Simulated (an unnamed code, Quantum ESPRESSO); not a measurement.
# Mg(0001), 3 layers, 2×2 cell, C on a top site: simulated STM images, part 3 of 5

Wanted: constant-height and constant-current maps of Mg(0001), 3 layers, 2×2 cell, C on a top site.

Quantum ESPRESSO 7.5; plane-wave DFT, PBE, GBRV ultrasoft pseudopotentials; geometry and cross-check by the unnamed code with PAW datasets.

So far. Step 2 (Relaxation with the unnamed code): The relaxation lowers the energy by 46 meV an atom. Held were the atoms numbered 1, 2, 3 and 4; the forces quoted are those on the free ones. Step 4 (Electrostatic potential): The vacuum slopes by 79 meV/Å, alike on both sides: the field of the images of an uncorrected polar slab, so these levels are no clean work functions.

## Step 5: Denser mesh at fixed density

An energy window needs more k-points and empty bands than the ground state, and tightly converged tails in the vacuum.

The input, nscf.in:

```
&control
  prefix = 'nscf'
  outdir = './out'
  pseudo_dir = './pseudo'
  calculation = 'nscf'
/
&system
  ibrav = 0
  nat = 13
  ntyp = 2
  ecutwfc = 40
  ecutrho = 200
  occupations = 'smearing'
  smearing = 'gaussian'
  degauss = 0.01
  nbnd = 75
/
&electrons
  conv_thr = 1e-09
  mixing_beta = 0.4
  electron_maxstep = 120
  mixing_mode = 'local-TF'
  diago_full_acc = .true.
/
ATOMIC_SPECIES
  Mg  24.3050  mg_pbe_v1.4.uspp.F.UPF
  C   12.0110  c_pbe_v1.2.uspp.F.UPF
CELL_PARAMETERS angstrom
  6.42000000000225 0.00000000000000 0.00000000000000
  3.21000000000113 5.55988309229805 0.00000000000000
  0.00000000000000 0.00000000000000 22.21304000000000
ATOMIC_POSITIONS crystal
  Mg  0.000000000000 -0.000000000000 0.337639512600
  Mg  0.000000000000 0.500000000000 0.337639512600
  Mg  0.500000000000 -0.000000000000 0.337639512600
  Mg  0.500000000000 0.500000000000 0.337639512600
  Mg  0.333333333333 0.333333333333 0.479343521971
  Mg  0.344390438236 0.827804780882 0.455054383013
  Mg  0.827804780882 0.344390438236 0.455054383013
  Mg  0.827804780882 0.827804780882 0.455054383013
  Mg  0.000000000000 -0.000000000000 0.557736505412
  Mg  -0.001848554606 0.500924277303 0.608881179429
  Mg  0.500924277303 -0.001848554606 0.608881179429
  Mg  0.500924277303 0.500924277303 0.608881179429
  C   0.000000000000 -0.000000000000 0.650905213455
K_POINTS automatic
  12 12 1 0 0 0
```

Run with:

```
$ cp -r out/scf.save out/nscf.save
$ cp out/scf.xml out/nscf.xml
$ OMP_NUM_THREADS=1 mpirun -n 4 pw.x -nk 1 -in nscf.in > nscf.out
```

What it wrote:

```text
[banner, memory and clock lines left out]
Program PWSCF v.7.5 starts
[citation notice left out]

[...]
Message from routine setup:
[...]
bravais-lattice index     =            0
     lattice parameter (alat)  =      12.1320  a.u.
     unit-cell volume          =    5350.6345 (a.u.)^3
     number of atoms/cell      =           13
     number of atomic types    =            2
     number of electrons       =       124.00
     number of Kohn-Sham states=           75
     kinetic-energy cutoff     =      40.0000  Ry
     charge density cutoff     =     200.0000  Ry
     Exchange-correlation= SLA  PW   PBE  PBE
                           (   1   4   3   4   0   0   0)

[...]
PseudoPot. # 1 for Mg read from file:
     ./pseudo/mg_pbe_v1.4.uspp.F.UPF
     Pseudo is Ultrasoft, Zval = 10.0
     Generated by new atomic code, or converted to UPF format
     Using radial grid of  821 points,  7 beta functions with:
                l(1) =   0
                l(2) =   0
                l(3) =   0
                l(4) =   1
                l(5) =   1
                l(6) =   2
                l(7) =   2
     Q(r) pseudized with  8 coefficients,  rinner =    1.200   1.200   1.200
                                                       1.200   1.200

     PseudoPot. # 2 for C  read from file:
     ./pseudo/c_pbe_v1.2.uspp.F.UPF
     Pseudo is Ultrasoft + core correction, Zval =  4.0
     Generated by new atomic code, or converted to UPF format
     Using radial grid of  721 points,  4 beta functions with:
                l(1) =   0
                l(2) =   0
                l(3) =   1
                l(4) =   1
     Q(r) pseudized with  8 coefficients,  rinner =    1.100   1.100   1.100

     atomic species   valence    mass     pseudopotential
     Mg               10.00    24.30500     Mg( 1.00)
     C                 4.00    12.01100     C ( 1.00)

      6 Sym. Ops. (no inversion) found

[...]
number of k points=    19  Gaussian smearing, width (Ry)=  0.0100
[...]
Dense  grid:   255477 G-vectors     FFT dimensions: (  60,  60, 192)

     Smooth grid:   182947 G-vectors     FFT dimensions: (  50,  50, 180)

     The potential is recalculated from file :
     ./out/nscf.save/charge-density

     negative rho (up, down):  1.550E-04 0.000E+00
     Starting wfcs are   64 randomized atomic wfcs +   11 random wfcs

     Band Structure Calculation
     Davidson diagonalization with overlap

     ethr =  8.06E-13,  avg # of iterations = 39.2

     End of band structure calculation

          k = 0.0000 0.0000 0.0000 ( 22765 PWs)   bands (ev):

   -77.1736 -77.1724 -77.1724 -76.9491 -76.8993 -76.8980 -76.8980 -76.8811
   -76.7796 -76.7781 -76.7781 -76.0645 -43.9654 -43.9634 -43.9634 -43.9303
   -43.9293 -43.9293 -43.9209 -43.9117 -43.9117 -43.7458 -43.7043 -43.7043
   -43.6901 -43.6880 -43.6880 -43.6661 -43.6580 -43.6580 -43.6512 -43.6501
   -43.6460 -43.6460 -43.6454 -43.6454 -43.5600 -43.5579 -43.5579 -43.5570
   -43.5464 -43.5464 -43.5356 -43.5343 -43.5343 -42.8601 -42.8601 -42.8003
    -9.1437  -6.7654  -5.3129  -3.7022  -2.4455  -2.2324  -2.2324  -2.0188
    -2.0188  -1.8949  -1.7209  -1.7209  -1.7139  -1.1684  -0.9782  -0.5808
    -0.5808  -0.2477  -0.2477  -0.0916   0.5155   0.9014   0.9014   0.9861
     1.9627   1.9627   2.1285

          k = 0.0000 0.0962 0.0000 ( 22815 PWs)   bands (ev):

   -77.1736 -77.1724 -77.1724 -76.9491 -76.8993 -76.8980 -76.8980 -76.8811
   -76.7796 -76.7781 -76.7781 -76.0645 -43.9653 -43.9634 -43.9634 -43.9300
   -43.9293 -43.9292 -43.9210 -43.9120 -43.9118 -43.7458 -43.7042 -43.7042
   -43.6901 -43.6880 -43.6880 -43.6658 -43.6581 -43.6579 -43.6512 -43.6502
   -43.6463 -43.6461 -43.6454 -43.6454 -43.5599 -43.5579 -43.5579 -43.5568
   -43.5464 -43.5462 -43.5357 -43.5346 -43.5344 -42.8601 -42.8601 -42.8003
    -9.1403  -6.7327  -5.2860  -3.6998  -2.8747  -2.4660  -2.4500  -2.0490
    -1.9074  -1.8847  -1.6150  -1.5417  -1.3856  -1.2651  -0.9602  -0.5968
    -0.5674  -0.1974  -0.1784   0.1788   0.3956   0.9575   0.9733   1.2741
     1.6647   1.9566   2.3207

[...]
the Fermi energy is    -0.6979 ev
     (compare with:    -0.7025 eV, computed in scf)

[...]
```

This step gave:

```
Fermi energy : -0.6979 eV
```

## Step 6: States from -0.5 to 0 eV

plot_num = 10 sums |ψ|² between emin and emax. In the Tersoff-Hamann picture the current is taken as proportional to this sum, best at low bias; filled states show at negative sample bias.

The input, ildos0.in:

```
&inputpp
  prefix = 'nscf'
  outdir = './out'
  filplot = 'ildos0.dat'
  plot_num = 10
  emin = -1.1979
  emax = -0.6979
/
```

Run with:

```
$ OMP_NUM_THREADS=1 mpirun -n 4 pp.x -in ildos0.in > ildos0.out
```

What it wrote:

```text
[banner, memory and clock lines left out]
Program POST-PROC v.7.5 starts

          URL

     ./out/nscf.save/

     IMPORTANT: XC functional enforced from input :
     Exchange-correlation= PBE
                           (   1   4   3   4   0   0   0)
     Any further DFT definition will be discarded
     Please, verify this is what you really want

     negative rho (up, down):  1.550E-04 0.000E+00

     Calling punch_plot, plot_num =  10
     Writing data to file  ildos0.dat
     Message from routine chdens:
     namelist plot not found or invalid, exiting
```

This step gave:

```
corrugation, -0.5 to 0 eV, current set at 2.5 Å                                   : 1.096 Å
corrugation, -0.5 to 0 eV, current set at 3.5 Å                                   : 0.8934 Å
decay constant κ of the states from -0.5 to 0 eV (the density falls as exp(−2κz)) : 1.184 Å⁻¹
```

Window -0.5 to 0 eV. Planar mean of the window's density against height over the top atom:

| height over the top atom (Å) | planar mean of the window's density (e/Å³) |
| --- | --- |
| 1.50 | 0.00268 |
| 1.70 | 0.00167 |
| 1.90 | 0.00104 |
| 2.10 | 6.5e-4 |
| 2.30 | 4.1e-4 |
| 2.50 | 2.6e-4 |
| 2.70 | 1.6e-4 |
| 2.90 | 1.0e-4 |
| 3.10 | 6.2e-5 |
| 3.30 | 3.9e-5 |
| 3.50 | 2.4e-5 |
| 3.70 | 1.5e-5 |
| 3.90 | 9.2e-6 |
| 4.10 | 5.8e-6 |
| 4.30 | 3.6e-6 |
| 4.50 | 2.3e-6 |
| 4.70 | 1.4e-6 |
| 4.90 | 8.6e-7 |

Density over a1 and a2. Window -0.5 to 0 eV about the Fermi level; constant height, 2.5 Å over the top atom.

Values in units of 1e-3 e/Å³, 12 rows by 16 columns, each cell a mean:
```
1.1 1.0 0.8 0.6 0.4 0.2 0.1 0.1 0.1 0.1 0.1 0.2 0.3 0.5 0.7 0.9
0.8 0.8 0.7 0.6 0.4 0.3 0.2 0.1 0.1 0.1 0.1 0.1 0.2 0.3 0.4 0.6
0.4 0.5 0.5 0.4 0.3 0.2 0.2 0.1 0.1 0.1 0.1 0.1 0.1 0.2 0.2 0.3
0.2 0.3 0.3 0.3 0.2 0.2 0.2 0.1 0.1 0.1 0.1 0.1 0.1 0.1 0.1 0.2
0.1 0.2 0.2 0.2 0.2 0.1 0.1 0.1 0.1 0.1 0.1 0.1 0.1 0.1 0.1 0.1
0.1 0.1 0.1 0.1 0.1 0.1 0.1 0.1 0.1 0.1 0.1 0.1 0.1 0.1 0.1 0.1
0.1 0.1 0.1 0.1 0.1 0.1 0.1 0.1 0.1 0.1 0.1 0.1 0.1 0.1 0.1 0.1
0.1 0.1 0.1 0.1 0.1 0.1 0.1 0.1 0.1 0.1 0.1 0.2 0.2 0.2 0.2 0.2
0.3 0.2 0.1 0.1 0.1 0.1 0.1 0.1 0.1 0.1 0.2 0.3 0.3 0.4 0.4 0.3
0.5 0.4 0.3 0.2 0.1 0.1 0.1 0.1 0.1 0.1 0.2 0.3 0.4 0.6 0.6 0.6
0.9 0.7 0.5 0.3 0.2 0.1 0.1 0.1 0.1 0.1 0.2 0.3 0.5 0.7 0.9 0.9
1.1 0.9 0.7 0.4 0.3 0.2 0.1 0.1 0.1 0.1 0.2 0.3 0.4 0.7 0.9 1.1
```
Columns: a1 from 0 to 0.967; rows upwards: a2 from 0 to 0.967.

Tip height over the top atom over a1 and a2. Window -0.5 to 0 eV about the Fermi level; constant current, set by the mean density at 2.5 Å.

Ten even steps from '_' (1.96 Å) to '@' (3.05 Å), each cell a mean:
```
@@@@@@@@@@%%####**++--::....________....::--==++**##%%%%@@@@
@@@@@@@@@@%%%%##**++==--::..__________....::--==++**##%%%%@@
%%@@@@@@%%%%%%##**++==--::....__________....::--==++**##%%%%
%%%%%%%%%%%%####**++==--::....____________....::--==++****##
**############****++==--::....________________..::--====++**
++**************++====--::....__________________....::--====
======++++++++++====----::....______________________..::::--
::------========----::::......________________________....::
....::::::::::::::::::......______________________________..
____......................__________________________________
____________......__________________________________________
______________________________________..................____
..________________________________........::::::::::::::....
::......________________________......::::----------------::
----::....______________________....::::--======++++++======
++==----::....__________________....::--====++++********++++
****++==--::::..________________..::::--==++******##########
####****++==--::....____________..::::--==++**####%%%%%%%%%%
%%%%####**++==--::....__________....::--==++**##%%%%%%%%@@%%
@@@@%%%%##**++==--::....________....::--==++**##%%%%@@@@@@@@
@@@@@@%%%%##**++==--::....________..::--==++**####%%@@@@@@@@
@@@@@@@@%%%%##**++==--::..__________..::--==++**##%%%%@@@@@@
```
Columns: a1 from 0 to 0.967; rows upwards: a2 from 0 to 0.967.

Density over a1 and a2. Window -0.5 to 0 eV about the Fermi level; constant height, 3.5 Å over the top atom.

Ten even steps from '0' (0.82 × 1e-5 e/Å³) to '9' (7.44 × 1e-5 e/Å³), each cell a mean:
```
999887544221100000011123457889
899887644321110000001122345678
888887654322110000000112234567
667766544322110000000011123445
455555444322110000000000112234
344444443222111000000000111122
222333322221110000000000001111
112222222111110000000000000011
011111111111000000000000000000
000010101110000000000000000000
000000000000000000000000000000
000000000000000000000010100000
000000000000000000011111111111
111000000000000001111112222111
211100000000000001112222232222
322110000000000011122233444433
443221100000000001122344445554
554322111000000011122344566666
765443211100000001122345677888
887654322110000001122345678888
998765432111000000112244578899
999876443211000000112234568899
```
Columns: a1 from 0 to 0.967; rows upwards: a2 from 0 to 0.967.

Tip height over the top atom over a1 and a2. Window -0.5 to 0 eV about the Fermi level; constant current, set by the mean density at 3.5 Å.

Ten even steps from '0' (3.05 Å) to '9' (3.93 Å), each cell a mean:
```
999998876543311111123456778899
999998876544321111112345677889
899988876654321101111234566788
888888776654332110001123455677
777777766554422110000112344566
566666665544332110000001233445
545555555544321110000000112334
344444444443321110000000011123
223333433332211100000000000111
111222222221111111000000001011
011111111111111011111111111111
111110111111011111111222222111
211110000000000111223333333222
322111000000001112233444444343
443221100000001112344445555554
544332110000001123344556666665
665543321100001123345566777777
776654432110001123445667788888
887765443211011113445667888898
998876654321111112345567889999
999887665432111112344567889999
999988765543211011234556788999
```
Columns: a1 from 0 to 0.967; rows upwards: a2 from 0 to 0.967.

Density of the states in the window in the ca plane at fractional y = 0.998, with atoms of Mg and C within 0.2 Å of it.

Ten steps, logarithmic in the rise over the least value, from '0' (0.00 Å⁻³) to '9' (0.54 Å⁻³), each cell a mean:
```
11102111111222221242578899742100000000000000
11111111111122221013456677532100000000000000
11111111111122221112344444321000000000000000
11222211111112221111223332211000000000000000
11222212221112221111122221100000000000000000
12221112222222221111111111100000000000000000
12211112222222222111001111000000000000000000
22213112222222222211130111000000000000000000
22125212222222222211241111000000000000000000
12211012222222222211000111000000000000000000
12221112222222222111111111000000000000000000
12222112222122221111112211100000000000000000
11222211111112221111222222110000000000000000
11122111111122221112333343321000000000000000
11111111111122221112455566432100000000000000
11101011111122221022567788642100000000000000
01014201111122221463579999753100000000000000
```
Columns run along c (16.0 Å, from fractional 0.27 to 0.99 of the cell), rows up along a (6.4 Å). Atoms in or near the plane, at fractional coordinates: Mg at (0.34, 0.00), Mg at (0.34, 0.50), Mg at (0.56, 0.00), Mg at (0.61, 0.50), C at (0.65, 0.00).

Shared out to the nearest atoms, the density of the states in the window has 71 % on Mg; its largest share on one atom is 29 % (C13), and it takes 10 of the 13 atoms to pass 80 %.

## Step 7: Image for the window 0 to 0.5 eV

The input, ildos1.in:

```
&inputpp
  prefix = 'nscf'
  outdir = './out'
  filplot = 'ildos1.dat'
  plot_num = 10
  emin = -0.6979
  emax = -0.1979
/
```

Run with:

```
$ OMP_NUM_THREADS=1 mpirun -n 4 pp.x -in ildos1.in > ildos1.out
```

Numbers from this step:

| Quantity | Value |
| --- | --- |
| corrugation, 0 to 0.5 eV, current set at 2.5 Å | 0.8127 Å |
| corrugation, 0 to 0.5 eV, current set at 3.5 Å | 0.7194 Å |
| decay constant κ of the states from 0 to 0.5 eV (the density falls as exp(−2κz)) | 1.129 Å⁻¹ |

Window 0 to 0.5 eV. Table of planar mean of the window's density by height over the top atom:

| height over the top atom (Å) | planar mean of the window's density (e/Å³) |
| --- | --- |
| 1.50 | 0.00148 |
| 1.70 | 9.5e-4 |
| 1.90 | 6.1e-4 |
| 2.10 | 3.9e-4 |
| 2.30 | 2.5e-4 |
| 2.50 | 1.6e-4 |
| 2.70 | 1.0e-4 |
| 2.90 | 6.6e-5 |
| 3.10 | 4.2e-5 |
| 3.30 | 2.7e-5 |
| 3.50 | 1.7e-5 |
| 3.70 | 1.1e-5 |
| 3.90 | 6.8e-6 |
| 4.10 | 4.3e-6 |
| 4.30 | 2.8e-6 |
| 4.50 | 1.8e-6 |
| 4.70 | 1.1e-6 |
| 4.90 | 6.9e-7 |

Density over a1 and a2. Window 0 to 0.5 eV about the Fermi level; constant height, 2.5 Å over the top atom.

Ten even steps from '0' (0.79 × 1e-4 e/Å³) to '9' (5.56 × 1e-4 e/Å³), each cell a mean:
```
999876432110000000000112345689
888876532210000000000011234567
677766543211000000000001123456
555555432211000000000000112234
344444332211000000000000001122
222333222111000000000000000111
111222211110000000000000000001
001111111100000000000000000000
000000000000000000000000000000
000000000000000000000000000000
000000000000000000000000000000
000000000000000000000000000000
000000000000000000000000000000
000000000000000000000001111000
100000000000000000001111111111
111000000000000000011122222222
322110000000000000011223334433
443211100000000000011233445555
654322110000000000011234456676
876543211000000000011234567788
987654321100000000001123467899
998765322100000000001123456899
```
Columns: a1 from 0 to 0.967; rows upwards: a2 from 0 to 0.967.

Tip height over the top atom over a1 and a2. Window 0 to 0.5 eV about the Fermi level; constant current, set by the mean density at 2.5 Å.

Values in Å, 12 rows by 16 columns, each cell a mean:
```
2.96 2.95 2.88 2.77 2.63 2.46 2.32 2.23 2.20 2.21 2.27 2.39 2.54 2.70 2.83 2.92
2.87 2.89 2.85 2.77 2.65 2.50 2.35 2.25 2.20 2.20 2.21 2.27 2.39 2.54 2.68 2.80
2.68 2.73 2.74 2.69 2.61 2.49 2.36 2.26 2.20 2.19 2.19 2.20 2.25 2.34 2.47 2.59
2.47 2.54 2.57 2.55 2.50 2.42 2.33 2.25 2.20 2.19 2.19 2.19 2.20 2.23 2.29 2.38
2.29 2.33 2.36 2.37 2.36 2.32 2.27 2.23 2.20 2.19 2.19 2.19 2.19 2.19 2.21 2.24
2.21 2.22 2.24 2.25 2.25 2.24 2.22 2.21 2.20 2.20 2.20 2.20 2.20 2.20 2.20 2.20
2.22 2.21 2.20 2.19 2.19 2.19 2.19 2.20 2.21 2.23 2.25 2.26 2.27 2.27 2.26 2.24
2.32 2.26 2.22 2.19 2.18 2.17 2.18 2.19 2.22 2.27 2.32 2.38 2.42 2.43 2.41 2.37
2.52 2.43 2.33 2.25 2.20 2.18 2.18 2.19 2.23 2.31 2.41 2.51 2.58 2.63 2.63 2.59
2.73 2.63 2.50 2.37 2.27 2.21 2.19 2.19 2.23 2.32 2.44 2.58 2.69 2.77 2.80 2.79
2.89 2.82 2.70 2.55 2.40 2.28 2.21 2.20 2.22 2.29 2.42 2.58 2.72 2.83 2.90 2.92
2.97 2.92 2.83 2.69 2.53 2.37 2.26 2.21 2.21 2.25 2.36 2.51 2.67 2.81 2.91 2.97
```
Columns: a1 from 0 to 0.967; rows upwards: a2 from 0 to 0.967.

Density over a1 and a2. Window 0 to 0.5 eV about the Fermi level; constant height, 3.5 Å over the top atom.

Ten even steps from '0' (0.83 × 1e-5 e/Å³) to '9' (4.31 × 1e-5 e/Å³), each cell a mean:
```
999887644221100000011224457889
899887654322110000001122445778
888887654322110000000112234567
667776554322110000000011223445
455555544322110000000000112334
344444443222111000000000111222
222333332221110000000000001111
112222222211110000000000000011
011111111111000000000000000000
001011111110000000000000000000
000000000000000000000000000000
000000000000000000000010100000
000000000000000000011111111111
111000000000000001111122222211
211110000000000001112222333222
322111100000000011122233444443
443221100000000001122344455554
554432211000000011122345566766
766543221100000001122345677888
887654322110000001122345678888
998765432211000001112345678899
999876543221000000112234578899
```
Columns: a1 from 0 to 0.967; rows upwards: a2 from 0 to 0.967.

Tip height over the top atom over a1 and a2. Window 0 to 0.5 eV about the Fermi level; constant current, set by the mean density at 3.5 Å.

Ten even steps from '0' (3.20 Å) to '9' (3.90 Å), each cell a mean:
```
999988766433211001113345678899
999988776543211000112334567889
889888776543321100011233456778
788887766543321100001122345667
677777666543321100000011234456
556666655443321100000001123344
444555544433221100000000011233
333344443332211100000000001112
122233333222111100000000000111
111112122211111000000000000000
100111111111100100101011010100
000000000000000001111111111111
111100000000000011112222222221
221110000000000111223333333333
433211100000000112233444444443
543322110000000112333445565655
655443211000000112334556677766
776544321110000112334566778888
887655433210000112344567788888
988876543221100111234567788999
999887654321100011233466788999
999987765432110101123456788999
```
Columns: a1 from 0 to 0.967; rows upwards: a2 from 0 to 0.967.

(Part 3 of 5 ends here.)

[Logs are printed without paths, hosts, clocks, repeated set-up lines and the standing remarks that a program may print on its own settings, such as how far it seeks lower states.]

[Hosts, paths, dates, database ids (printed as entryN), source tags and the programs' standing remarks are cut or masked in the printed files.]

[Maps of the electrostatic potential energy from the unnamed code leave out the sawtooth potential of an applied field or a dipole correction, so their vacuum need not be flat; planar profiles and work functions include it.]
